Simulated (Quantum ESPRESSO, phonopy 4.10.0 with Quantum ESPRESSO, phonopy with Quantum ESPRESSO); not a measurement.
## WSe2, 1 layer: zone-centre modes from displaced atoms

Is this structure of WSe2, 1 layer stable at the zone centre?

Main program and level: Quantum ESPRESSO 7.5; DFT PBEsol+D3(BJ), plane waves, GBRV ultrasoft pseudopotentials (first level).

## (1) The structure

The cell holds 3 atoms: 1 W and 2 Se. Cell: a = 3.280 Å, b = 3.280 Å, c = 18.360 Å, α = 90.0°, β = 90.0°, γ = 120.0°. Vacuum lies along c.

Coordinates:

```xyz
3
Lattice="1.6400 -2.8406 0.0000 1.6400 2.8406 0.0000 0.0000 0.0000 18.3600" Properties=species:S:1:pos:R:3
W     1.6400    0.9469    9.1800
Se    1.6400   -0.9469   10.8600
Se    1.6400   -0.9469    7.5000
```

## (2) Relaxing the cell, Quantum ESPRESSO PBEsol+D3(BJ)

A level has its own equilibrium cell, which is sought here; levels that aren't relaxed below take the first one's cell. Plane waves with GBRV ultrasoft potentials: the basis doesn't move with the atoms and converges with the cutoff.

relax.py reads:

```python
import os
import numpy as np
from ase.io import read, write
from ase.calculators.espresso import Espresso, EspressoProfile
from ase.constraints import FixSymmetry
from ase.optimize import BFGS
from ase.filters import FrechetCellFilter

def calculator(label):
    return Espresso(profile=EspressoProfile(command='mpirun -n 8 pw.x -nk 8', pseudo_dir=os.path.abspath('pseudo')), directory=label,
                    pseudopotentials={'W': 'W.upf', 'Se': 'Se.upf'}, kpts=(9, 9, 1),
                    input_data=dict(ecutwfc=54.0, ecutrho=324.0, occupations='smearing', smearing='gaussian', degauss=0.002, conv_thr=1e-10,
                                    mixing_beta=0.7, electron_maxstep=200, tprnfor=True, tstress=True, vdw_corr='dft-d3', dftd3_version=4))

atoms = read('POSCAR')
atoms.set_constraint(FixSymmetry(atoms, symprec=1e-3))
atoms.calc = calculator('relax')
opt = BFGS(FrechetCellFilter(atoms, mask=[1, 1, 0, 0, 0, 1]), trajectory='relax.traj')
if not opt.run(fmax=0.002, steps=80):
    raise RuntimeError('relaxation not converged')
print('cell', atoms.cell.cellpar().round(4), 'volume per atom', round(atoms.get_volume() / len(atoms), 4))
```

POSCAR reads:

```
W  Se
 1.0000000000000000
     1.6399999999999999   -2.8405633244129582    0.0000000000000000
     1.6399999999999999    2.8405633244129582    0.0000000000000000
     0.0000000000000000    0.0000000000000000   18.3599999999999994
 W   Se 
   1   2
Direct
  0.3333333333333333  0.6666666666666666  0.5000000000000000
  0.6666666666666666  0.3333333333333333  0.5915032679738562
  0.6666666666666666  0.3333333333333333  0.4084967320261438
```

Launch:

```bash
$ python relax.py
```

The log of the run:

```text
[clock times left out]
Step          Energy          fmax
BFGS:    0    -3344.864903        0.438567
BFGS:    1    -3344.870934        0.335231
BFGS:    2    -3344.877690        0.127712
BFGS:    3    -3344.878203        0.114371
BFGS:    4    -3344.879744        0.001368
cell [  3.242   3.242  18.36   90.     90.    120.   ] volume per atom 55.7071
```

It took 63 s on 8 MPI ranks of Arm Neoverse V2, shared host; 8.2 min of CPU time.

The steps of the relaxation:

```tsv
step	energy less that of the first step (eV)	largest force (eV/Å)	volume (Å³)
1	0.0000	0.2368	171.06
2	-0.0060	0.1317	170.35
3	-0.0128	0.1277	168.37
4	-0.0133	0.1144	168.18
5	-0.0148	0.0014	167.12
```

```tsv
cell as run	before	after	change
a (Å)	3.280	3.242	-1.2 %
b (Å)	3.280	3.242	-1.2 %
```

Final coordinates:

```cif
data_structure
_symmetry_space_group_name_H-M 'P 1'
_symmetry_Int_Tables_number 1
_cell_length_a 3.2420
_cell_length_b 3.2420
_cell_length_c 18.3600
_cell_angle_alpha 90.000
_cell_angle_beta 90.000
_cell_angle_gamma 120.000
_cell_volume 167.12
loop_
_atom_site_label
_atom_site_type_symbol
_atom_site_fract_x
_atom_site_fract_y
_atom_site_fract_z
_atom_site_occupancy
W1 W 0.33333 0.66667 0.50000 1
Se2 Se 0.66667 0.33333 0.59157 1
Se3 Se 0.66667 0.33333 0.40843 1
```

Numbers from this step:

* area per atom: 3.034 Å²

The cutoff is raised for this step, since the stress converges more slowly than the forces and a low one would shrink the cell.

## (3) Forces on displaced atoms, Quantum ESPRESSO PBEsol+D3(BJ) (own cell)

At the zone centre all cells move alike, so single atoms of the unit cell are moved, by 0.02 Å along the few directions that symmetry leaves unlike.

forces.py reads:

```python
import os
import numpy as np
from ase.io import read, write
from ase.calculators.espresso import Espresso, EspressoProfile
from glob import glob

def calculator(label):
    return Espresso(profile=EspressoProfile(command='mpirun -n 8 pw.x -nk 8', pseudo_dir=os.path.abspath('pseudo')), directory=label,
                    pseudopotentials={'W': 'W.upf', 'Se': 'Se.upf'}, kpts=(9, 9, 1),
                    input_data=dict(ecutwfc=40.0, ecutrho=240.0, occupations='smearing', smearing='gaussian', degauss=0.002, conv_thr=1e-10,
                                    mixing_beta=0.7, electron_maxstep=200, tprnfor=True, tstress=False, vdw_corr='dft-d3', dftd3_version=4))

forces = []
for name in sorted(glob('POSCAR-*')):
    atoms = read(name, format='vasp')
    atoms.calc = calculator(name.replace('POSCAR', 'disp'))
    forces.append(atoms.get_forces())
    print(name, 'energy', round(atoms.get_potential_energy(), 6), 'eV  largest force', round(float(abs(forces[-1]).max()), 5), 'eV/A', flush=True)
np.save('forces.npy', np.array(forces))
```

POSCAR reads:

```
W  Se
 1.0000000000000000
     1.6210048866868496   -2.8076628230590539    0.0000000000000000
     1.6210048866868492    2.8076628230590535    0.0000000000000000
     0.0000000000000000    0.0000000000000000   18.3599999999999959
 W   Se 
   1   2
Direct
  0.3333333333333333  0.6666666666666667  0.5000000000000000
  0.6666666666666666  0.3333333333333334  0.5915686000000000
  0.6666666666666666  0.3333333333333334  0.4084314000000000
```

displace.py reads:

```python
import phonopy
from phonopy.interface.calculator import read_crystal_structure, write_supercells_with_displacements

cell, info = read_crystal_structure('POSCAR', interface_mode='vasp')
ph = phonopy.Phonopy(cell, supercell_matrix=[1, 1, 1], primitive_matrix='P')
ph.generate_displacements(distance=0.02, is_diagonal=False)
write_supercells_with_displacements('vasp', ph.supercell, ph.supercells_with_displacements)
ph.save('phonopy_disp.yaml')
print(len(ph.supercells_with_displacements), 'displaced supercells of', len(ph.supercell), 'atoms')
```

Launch:

```bash
$ python displace.py
$ python forces.py
```

The log of the run:

```text
POSCAR-001 energy -3344.798865 eV  largest force 0.33908 eV/A
POSCAR-002 energy -3344.796654 eV  largest force 0.61258 eV/A
POSCAR-003 energy -3344.800907 eV  largest force 0.16795 eV/A
POSCAR-004 energy -3344.799624 eV  largest force 0.32047 eV/A
POSCAR-005 energy -3344.799223 eV  largest force 0.35113 eV/A
```

The job ended after 50 s (8 MPI ranks; 6.5 min of CPU time).

The largest force components lie between 0.17 and 0.61 eV/Å. The forces are taken at 40 Ry, well under the cutoff of the relaxation, so they carry a larger basis error.

## (4) Force constants by phonopy, Quantum ESPRESSO PBEsol+D3(BJ) (own cell)

Forces over shifts give the constants, symmetry fills in the rest, and the drift of the forces is removed so that the acoustic modes vanish at Γ.

phonons.py reads:

```python
import numpy as np
import phonopy

ph = phonopy.load('phonopy_disp.yaml', produce_fc=False, is_nac=False)
f = np.load('forces.npy')
ph.forces = f - f.mean(axis=1, keepdims=True)
ph.produce_force_constants()
ph.symmetrize_force_constants()
ph.run_qpoints([[0, 0, 0]])
print('THz', np.round(ph.qpoints.frequencies[0], 3))
ph.set_irreps([0, 0, 0], degeneracy_tolerance=0.05)
ph.show_irreps()
```

Launch:

```bash
$ python phonons.py
```

The log of the run:

```text
THz [-0.    -0.    -0.     5.255  5.255  7.492  7.492  7.518  9.388]

-------------------------------
  Irreducible representations
-------------------------------
q-point: [0. 0. 0.]
Point group: -6m2
Point group at q-point: -6m2

Original rotation matrices:

     1         2         3         4         5         6
 --------  --------  --------  --------  --------  --------
  1  0  0  -1  1  0   0 -1  0   1  0  0  -1  1  0   0 -1  0
  0  1  0  -1  0  0   1 -1  0   0  1  0  -1  0  0   1 -1  0
  0  0  1   0  0 -1   0  0  1   0  0 -1   0  0  1   0  0 -1

     7         8         9        10        11        12
 --------  --------  --------  --------  --------  --------
  0 -1  0   1  0  0  -1  1  0   0 -1  0   1  0  0  -1  1  0
 -1  0  0   1 -1  0   0  1  0  -1  0  0   1 -1  0   0  1  0
  0  0 -1   0  0  1   0  0 -1   0  0  1   0  0 -1   0  0  1

Transformation matrix:

 1.000  0.000  0.000
-0.000  1.000  0.000
 0.000  0.000  1.000

Rotation matrices after transformation matrix:

     E        S3        C3        sgh       C3        S3
 --------  --------  --------  --------  --------  --------
  1  0  0  -1  1  0   0 -1  0   1  0  0  -1  1  0   0 -1  0
  0  1  0  -1  0  0   1 -1  0   0  1  0  -1  0  0   1 -1  0
  0  0  1   0  0 -1   0  0  1   0  0 -1   0  0  1   0  0 -1

    C'2       sgv       C'2       sgv       C'2       sgv
 --------  --------  --------  --------  --------  --------
  0 -1  0   1  0  0  -1  1  0   0 -1  0   1  0  0  -1  1  0
 -1  0  0   1 -1  0   0  1  0  -1  0  0   1 -1  0   0  1  0
  0  0 -1   0  0  1   0  0 -1   0  0  1   0  0 -1   0  0  1

Character table:

  1 (  -0.000): Not found. Try adjusting tolerance value in IRREPS.
    ( 3,   0.0) ( 2, 180.0) ( 0,   0.0) ( 1,   0.0) ( 0,   0.0) ( 2, 180.0)
    ( 1, 180.0) ( 1,   0.0) ( 1, 180.0) ( 1,   0.0) ( 1, 180.0) ( 1,   0.0)

  4 (   5.255): E''
    ( 2,   0.0) ( 1,   0.0) ( 1, 180.0) ( 2, 180.0) ( 1, 180.0) ( 1,   0.0)
    ( 0,   0.0) ( 0,   0.0) ( 0,   0.0) ( 0,   0.0) ( 0,   0.0) ( 0,   0.0)

  6 (   7.492): Not found. Try adjusting tolerance value in IRREPS.
    ( 3,   0.0) ( 0,   0.0) ( 0,   0.0) ( 3,   0.0) ( 0,   0.0) ( 0,   0.0)
    ( 1,   0.0) ( 1,   0.0) ( 1,   0.0) ( 1,   0.0) ( 1,   0.0) ( 1,   0.0)

  9 (   9.388): A2''
    ( 1,   0.0) ( 1, 180.0) ( 1,   0.0) ( 1, 180.0) ( 1,   0.0) ( 1, 180.0)
    ( 1, 180.0) ( 1,   0.0) ( 1, 180.0) ( 1,   0.0) ( 1, 180.0) ( 1,   0.0)
```

Worked out from the results:

- highest optical zone-centre mode (no LO-TO term): 313.1 cm⁻¹
- lowest optical zone-centre mode: 175.3 cm⁻¹

No LO-TO term; unit eigenvectors of the mass-weighted matrix. Modes at Γ, with each element's share of the kinetic energy:

```tsv
mode	frequency (cm⁻¹)	W %	Se %
1	0.0	54	46
2	0.0	54	46
3	0.0	54	46
4	175.3	0	100
5	175.3	0	100
6	249.9	46	54
7	249.9	46	54
8	250.8	0	100
9	313.1	46	54
```

Displacements in mode 5 (175.3 cm⁻¹), the largest set to 1:
```
W1   0.00  0.00  0.00
Se2  0.56  1.00  0.00
Se3 -0.56 -1.00  0.00
```

Displacements in mode 9 (313.1 cm⁻¹), the largest set to 1:
```
W1   0.00  0.00  0.86
Se2  0.00  0.00 -1.00
Se3  0.00  0.00 -1.00
```

The lowest optical mode at Γ lies at 175 cm⁻¹.

## (5) Relaxing the cell, Quantum ESPRESSO PBEsol+D2

A level has its own equilibrium cell, which is sought here; levels that aren't relaxed below take the first one's cell. Plane waves with GBRV ultrasoft potentials: the basis doesn't move with the atoms and converges with the cutoff.

The potential files stay those of the level before.

This step: DFT PBEsol+D2, plane waves, GBRV ultrasoft pseudopotentials (Quantum ESPRESSO 7.5).

Changes to relax.py since step 2:

```diff
@@ -12,3 +12,3 @@
                     input_data=dict(ecutwfc=54.0, ecutrho=324.0, occupations='smearing', smearing='gaussian', degauss=0.002, conv_thr=1e-10,
-                                    mixing_beta=0.7, electron_maxstep=200, tprnfor=True, tstress=True, vdw_corr='dft-d3', dftd3_version=4))
+                                    mixing_beta=0.7, electron_maxstep=200, tprnfor=True, tstress=True, vdw_corr='grimme-d2'))
```

POSCAR is that of step 3.

Launch:

```bash
$ python relax.py
```

The log of the run:

```text
[clock times left out]
Step          Energy          fmax
BFGS:    0    -3345.097770        0.253387
BFGS:    1    -3345.099531        0.214930
BFGS:    2    -3345.105394        0.127396
BFGS:    3    -3345.105890        0.102603
BFGS:    4    -3345.106540        0.013068
BFGS:    5    -3345.106543        0.002561
BFGS:    6    -3345.106542        0.000069
cell [  3.2766   3.2766  18.36    90.      90.     120.    ] volume per atom 56.9039
```

Elapsed: 84 s, on 8 MPI ranks.

Relaxation path:

```tsv
step	energy less that of the first step (eV)	largest force (eV/Å)	volume (Å³)
1	0.0000	0.0304	167.12
2	-0.0018	0.0494	167.53
3	-0.0076	0.1274	170.16
4	-0.0081	0.1026	170.45
5	-0.0088	0.0131	170.81
6	-0.0088	0.0012	170.74
7	-0.0088	0.0001	170.71
```

```tsv
cell as run	before	after	change
a (Å)	3.242	3.277	+1.1 %
b (Å)	3.242	3.277	+1.1 %
```

The atoms that moved most (Å, along periodic axes as changes of fractional coordinates times the final cell, across vacuum about the mean position):

```tsv
atom	dx	dy	dz	length
Se2	0.000	0.000	-0.015	0.015
Se3	0.000	0.000	0.015	0.015
```

The relaxed structure:

```xyz
3
Lattice="1.6383 -2.8377 0.0000 1.6383 2.8377 0.0000 0.0000 0.0000 18.3600" Properties=species:S:1:pos:R:3
W     1.6383    0.9459    9.1800
Se    1.6383   -0.9459   10.8464
Se    1.6383   -0.9459    7.5136
```

Numbers from this step:

```yaml
area_per_atom: 3.099 Å²
```

The cutoff is raised for this step, since the stress converges more slowly than the forces and a low one would shrink the cell.

## (6) Displaced cells, Quantum ESPRESSO PBEsol+D2 (own cell)

Changes to forces.py since step 3:

```diff
@@ -10,3 +10,3 @@
                     input_data=dict(ecutwfc=40.0, ecutrho=240.0, occupations='smearing', smearing='gaussian', degauss=0.002, conv_thr=1e-10,
-                                    mixing_beta=0.7, electron_maxstep=200, tprnfor=True, tstress=False, vdw_corr='dft-d3', dftd3_version=4))
+                                    mixing_beta=0.7, electron_maxstep=200, tprnfor=True, tstress=False, vdw_corr='grimme-d2'))
```

POSCAR reads:

```
W  Se
 1.0000000000000000
     1.6383242922419381   -2.8376609134373583    0.0000000000000000
     1.6383242922419381    2.8376609134373583    0.0000000000000000
     0.0000000000000000    0.0000000000000000   18.3599999999999959
 W   Se 
   1   2
Direct
  0.3333333333333334  0.6666666666666667  0.5000000000000000
  0.6666666666666667  0.3333333333333334  0.5907637000000000
  0.6666666666666667  0.3333333333333334  0.4092363000000000
```

displace.py is that of step 3.

Launch:

```bash
$ python displace.py
$ python forces.py
```

The log of the run:

```text
POSCAR-001 energy -3345.025607 eV  largest force 0.33117 eV/A
POSCAR-002 energy -3345.023403 eV  largest force 0.60169 eV/A
POSCAR-003 energy -3345.027597 eV  largest force 0.16404 eV/A
POSCAR-004 energy -3345.026281 eV  largest force 0.31725 eV/A
POSCAR-005 energy -3345.025943 eV  largest force 0.34431 eV/A
```

Wall time 47 s (8 MPI ranks); 6.1 min of CPU time.

The largest force components lie between 0.16 and 0.60 eV/Å. The forces are taken at 40 Ry, well under the cutoff of the relaxation, so they carry a larger basis error.

## (7) From forces to phonons, Quantum ESPRESSO PBEsol+D2 (own cell)

phonons.py is that of step 4.

Launch:

```bash
$ python phonons.py
```

The log of the run:

```text
THz [-0.     0.     0.     5.187  5.187  7.404  7.404  7.47   9.304]

-------------------------------
  Irreducible representations
-------------------------------
q-point: [0. 0. 0.]
Point group: -6m2
Point group at q-point: -6m2

Original rotation matrices:

     1         2         3         4         5         6
 --------  --------  --------  --------  --------  --------
  1  0  0  -1  1  0   0 -1  0   1  0  0  -1  1  0   0 -1  0
  0  1  0  -1  0  0   1 -1  0   0  1  0  -1  0  0   1 -1  0
  0  0  1   0  0 -1   0  0  1   0  0 -1   0  0  1   0  0 -1

     7         8         9        10        11        12
 --------  --------  --------  --------  --------  --------
  0 -1  0   1  0  0  -1  1  0   0 -1  0   1  0  0  -1  1  0
 -1  0  0   1 -1  0   0  1  0  -1  0  0   1 -1  0   0  1  0
  0  0 -1   0  0  1   0  0 -1   0  0  1   0  0 -1   0  0  1

Transformation matrix:

 1.000 -0.000  0.000
-0.000  1.000  0.000
 0.000  0.000  1.000

Rotation matrices after transformation matrix:

     E        S3        C3        sgh       C3        S3
 --------  --------  --------  --------  --------  --------
  1  0  0  -1  1  0   0 -1  0   1  0  0  -1  1  0   0 -1  0
  0  1  0  -1  0  0   1 -1  0   0  1  0  -1  0  0   1 -1  0
  0  0  1   0  0 -1   0  0  1   0  0 -1   0  0  1   0  0 -1

    C'2       sgv       C'2       sgv       C'2       sgv
 --------  --------  --------  --------  --------  --------
  0 -1  0   1  0  0  -1  1  0   0 -1  0   1  0  0  -1  1  0
 -1  0  0   1 -1  0   0  1  0  -1  0  0   1 -1  0   0  1  0
  0  0 -1   0  0  1   0  0 -1   0  0  1   0  0 -1   0  0  1

Character table:

  1 (  -0.000): Not found. Try adjusting tolerance value in IRREPS.
    ( 3,   0.0) ( 2, 180.0) ( 0,   0.0) ( 1,   0.0) ( 0,   0.0) ( 2, 180.0)
    ( 1, 180.0) ( 1,   0.0) ( 1, 180.0) ( 1,   0.0) ( 1, 180.0) ( 1,   0.0)

  4 (   5.187): E''
    ( 2,   0.0) ( 1,   0.0) ( 1, 180.0) ( 2, 180.0) ( 1, 180.0) ( 1,   0.0)
    ( 0,   0.0) ( 0,   0.0) ( 0,   0.0) ( 0,   0.0) ( 0,   0.0) ( 0,   0.0)

  6 (   7.404): E'
    ( 2,   0.0) ( 1, 180.0) ( 1, 180.0) ( 2,   0.0) ( 1, 180.0) ( 1, 180.0)
    ( 0,   0.0) ( 0,   0.0) ( 0,   0.0) ( 0,   0.0) ( 0,   0.0) ( 0,   0.0)

  8 (   7.470): A1'
    ( 1,   0.0) ( 1,   0.0) ( 1,   0.0) ( 1,   0.0) ( 1,   0.0) ( 1,   0.0)
    ( 1,   0.0) ( 1,   0.0) ( 1,   0.0) ( 1,   0.0) ( 1,   0.0) ( 1,   0.0)

  9 (   9.304): A2''
    ( 1,   0.0) ( 1, 180.0) ( 1,   0.0) ( 1, 180.0) ( 1,   0.0) ( 1, 180.0)
    ( 1, 180.0) ( 1,   0.0) ( 1, 180.0) ( 1,   0.0) ( 1, 180.0) ( 1,   0.0)
```

Numbers from this step:

| Item | Value |
| --- | --- |
| highest optical zone-centre mode (no LO-TO term) | 310.4 cm⁻¹ |
| lowest optical zone-centre mode | 173.0 cm⁻¹ |

No LO-TO term; unit eigenvectors of the mass-weighted matrix. Modes at Γ, with each element's share of the kinetic energy:

```tsv
mode	frequency (cm⁻¹)	W %	Se %
1	0.0	54	46
2	0.0	54	46
3	0.0	54	46
4	173.0	0	100
5	173.0	0	100
6	247.0	46	54
7	247.0	46	54
8	249.2	0	100
9	310.4	46	54
```

The highest optical mode goes from 313.1 cm⁻¹ in the first level to 310.4 cm⁻¹, in a cell 2.1 % larger, which alone would push it that way.

## (8) The two compared: Quantum ESPRESSO PBEsol+D3(BJ) GBRV ultrasoft 40 (own cell) and Quantum ESPRESSO PBEsol+D2 GBRV ultrasoft 40 (own cell)

Modes are matched by rank at each shared wavevector, so modes of unlike symmetry can be paired where their order differs.

Worked out from the results:

| Property | Result |
| --- | --- |
| root-mean-square difference | 2.51 cm⁻¹ |
| largest difference | 2.92 cm⁻¹ |

Mode numbers are those of the first run; the acoustic modes at Γ are left out. Frequencies side by side, by row:

```tsv
q (reciprocal lattice)	mode	Quantum ESPRESSO PBEsol+D3(BJ) GBRV ultrasoft 40 (own cell) (cm⁻¹)	Quantum ESPRESSO PBEsol+D2 GBRV ultrasoft 40 (own cell) (cm⁻¹)
0 0 0	4	175.3	173
0 0 0	5	175.3	173
0 0 0	6	249.9	247
0 0 0	7	249.9	247
0 0 0	8	250.8	249.2
0 0 0	9	313.1	310.4
```

The largest difference on the solved modes is 2.9 cm⁻¹, 0.93 % of the first level's highest frequency.

## (9) The ladder

Results and cost are set side by side.

Optical modes at the zone centre, no LO-TO term; the CPU times of displaced-cell rows hold their relaxation where they had one. Levels:

```tsv
level	volume (Å³/atom)	highest (cm⁻¹)	median (cm⁻¹)	lowest optical (cm⁻¹)	imaginary modes	CPU time (s)
Quantum ESPRESSO PBEsol+D3(BJ) GBRV ultrasoft 40 (own cell)	55.71	313.1	249.9	175.3	0	881.1
Quantum ESPRESSO PBEsol+D2 GBRV ultrasoft 40 (own cell)	56.9	310.4	247	173	0	1027
```

The highest mode spans 310.4 to 313.1 cm⁻¹ over the rows.

## (10) Summary of results

| Quantity | Value |
| --- | --- |
| space group after relaxation | P-6m2 |
| highest and lowest optical mode, Quantum ESPRESSO PBEsol+D3(BJ) GBRV ultrasoft 40 (own cell) | 313 and 175 cm⁻¹ |
| highest and lowest optical mode, Quantum ESPRESSO PBEsol+D2 GBRV ultrasoft 40 (own cell) | 310 and 173 cm⁻¹ |
| highest optical zone-centre mode (no LO-TO term) (first level) | 313.1 cm⁻¹ |

In words: With Quantum ESPRESSO PBEsol+D3(BJ) the optical modes of WSe2 at the zone centre run from 175 to 313 cm⁻¹, so it is stable at Γ. Each in its own relaxed cell, Quantum ESPRESSO PBEsol+D2 GBRV ultrasoft 40 misses Quantum ESPRESSO PBEsol+D3(BJ) GBRV ultrasoft 40 by 0.80 % of its highest frequency (root mean square). Where modes are paired by rank, a crossing of modes can hide larger changes than these shares show. No row of the table has an imaginary mode at the zone centre; other wavevectors were not solved. These are harmonic frequencies at zero temperature: anharmonic shifts and linewidths and thermal expansion are left out. Spin-orbit coupling is left out, which can matter for the heavy elements here. The sheet is repeated along c with vacuum between and no cut of the Coulomb interaction. The cell holds a single layer. Volumes include the vacuum, so their changes are changes of area.

[Host names and launcher messages were left out of these logs when they were recorded.]

[Logs are printed without paths, hosts, clocks, repeated set-up lines and the standing remarks that a program may print on its own settings, such as how far it seeks lower states.]

[Hosts, paths, dates, database ids (printed as entryN), source tags and the programs' standing remarks are cut or masked in the printed files.]
